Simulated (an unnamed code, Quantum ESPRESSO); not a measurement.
# 1T-HfSSe, 1 layer: the energy at a withheld member of a series

Method. Quantum ESPRESSO 7.5, PBE, GBRV ultrasoft. Cell and atoms are first relaxed; each strained cell is then held and the atoms relax in it. A periodic run with 15 Å of vacuum in the starting cell and a dipole correction gives the vacuum levels, and bands follow along a path. The bands are repeated with spin-orbit coupling and fully relativistic files. The series steps biaxial strain. Energies count from the lowest.

```
biaxial strain  energy (eV)
          -4 %       0.1109
          -3 %       0.0601
          -2 %       0.0254
          -1 %       0.0057
           0 %       0.0000
           1 %       0.0075
           2 %       0.0272
           3 %       0.0585
```

One more run was made and is withheld. What is the energy at 4 %?

By hand: The rows at 2 % and 3 % give a slope of (0.0585 − (0.0272))/(3 − (2)) = 0.0313, so a straight line gives 0.0898 eV. A parabola through these and the row at 1 % gives 0.1014 eV.

What the calculation gave: 0.1007 eV. The line misses by −0.0109 and the parabola by +0.0007 eV. The parabola does better.

**Limits.** Semilocal gaps are too small; the 1×1 cell can't ripple over many cells under compression as a free sheet would. These values are without spin-orbit coupling.

Measured cost of this study's runs, whether or not they are used above (HfSeS, 3 atoms), all on 4 MPI ranks of Arm Neoverse N1, shared host:

| program | run | level | k-mesh | cutoff | runs | wall time |
| --- | --- | --- | --- | --- | --- | --- |
| Quantum ESPRESSO's pw.x | relaxation of atoms | PBE | 12×12×1 | 50 Ry | 9 | 50 s to 4.4 min each |
| Quantum ESPRESSO's pw.x | SCF | PBE | 12×12×1 | 40 Ry | 9 | 94 s to 1.9 min each |
| Quantum ESPRESSO's pp.x | post-processing | PBE | – | – | 9 | 1.7 to 1.8 s each |
| Quantum ESPRESSO's pw.x | bands at fixed density | PBE | – | 40 Ry | 9 | 45 to 48 s each |
| Quantum ESPRESSO's pw.x | SCF | PBE, spin-orbit | 6×6×1 | 78 Ry | 9 | 1.7 to 2.2 min each |
| Quantum ESPRESSO's pw.x | bands at fixed density | PBE, spin-orbit | – | 78 Ry | 9 | 4 to 5.7 min each |

Each time is that of one step. Some steps read the files of earlier runs, which need not all be listed here.

[Logs are printed without paths, hosts, clocks, repeated set-up lines and the standing remarks that a program may print on its own settings, such as how far it seeks lower states.]
